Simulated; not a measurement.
Computed results, one entry a study.

### Photoemission of C(111) with CHF2 on 25 % of the top atoms and H on the rest

The cell holds 35 atoms: 2 F, 8 H and 25 C. Its edges and angles: a = 5.044 Å, b = 5.044 Å, c = 21.668 Å, α = 90.0°, β = 90.0°, γ = 60.0°. It derives from C. How the cell was made: terminated face; group: CHF2; share of top atoms: 0.25; rest: H; oxygen in back bonds: 0; lower face: H.; then relaxed. Regions: ad, 7 atoms (1 C, 2 F and 4 H); L1, 4 atoms (4 C); L2, 4 atoms (4 C); L3, 4 atoms (4 C); mid, 4 atoms (4 C); rest, 12 atoms (8 C and 4 H). Vacuum lies along c.

* method: DFT, PBE, plane-wave PAW, default files, scalar-relativistic
* program: unnamed code
* settings of one run: cutoff 420 eV, 6×6×1 k-mesh, Fermi-Dirac occupations, smearing width 0.02 eV, photon energies (21.2, 40.8, 1486.7, 8047.8, 9251.7) eV, gaussian fwhm 0.3 eV, lorentzian fwhm at zero 0.05 eV, lorentzian slope 0.03 eV per eV, sample temperature 77 K, light unpolarised, analyser angle 54.7 deg from the beam (unpolarised) or the polarisation (linear), emission gaussian fwhm 0.5 eV, emission angle 30 deg from the normal, DOS method Gaussian, spectral half width 0.15 eV, supercell matrix ([2, 0, 0], [0, 2, 0], [0, 0, 1]), paw, dipole on, PAW set soft 2
* cost: 2 runs, 3.7 min in all on 8 threads of Arm Neoverse V2, shared host (the runs of this entry)
* notes: The program’s warnings: xc potential rough in thin density. Only the strongest levels a point were stored, too few to count surface states. The affinity uses the Kohn–Sham gap, which is too small, so the true affinity is lower and the true ionisation potential usually higher.
* ionisation potential: 4.98 eV (upper face; lower face 3.72 eV)
* electron affinity (Kohn–Sham): 2.05 eV (slab's lowest empty level against the upper vacuum)

The valence top of C(111) with CHF2 on 25 % of the top atoms and H on the rest lies 4.98 eV (upper face; lower face 3.72 eV) below the vacuum and the lowest empty level 2.05 eV below the vacuum of the upper face. That empty level sits on the lower face (86 % of its weight), so it is a surface level and no edge of the bulk's conduction band; it lies 0.80 eV below the vacuum of that face.

[Hosts, paths, dates, database ids (printed as entryN), source tags and the programs' standing remarks are cut or masked in the printed files.]

[Maps of the electrostatic potential energy from the program leave out the sawtooth potential of an applied field or a dipole correction, so their vacuum need not be flat; work functions include it.]
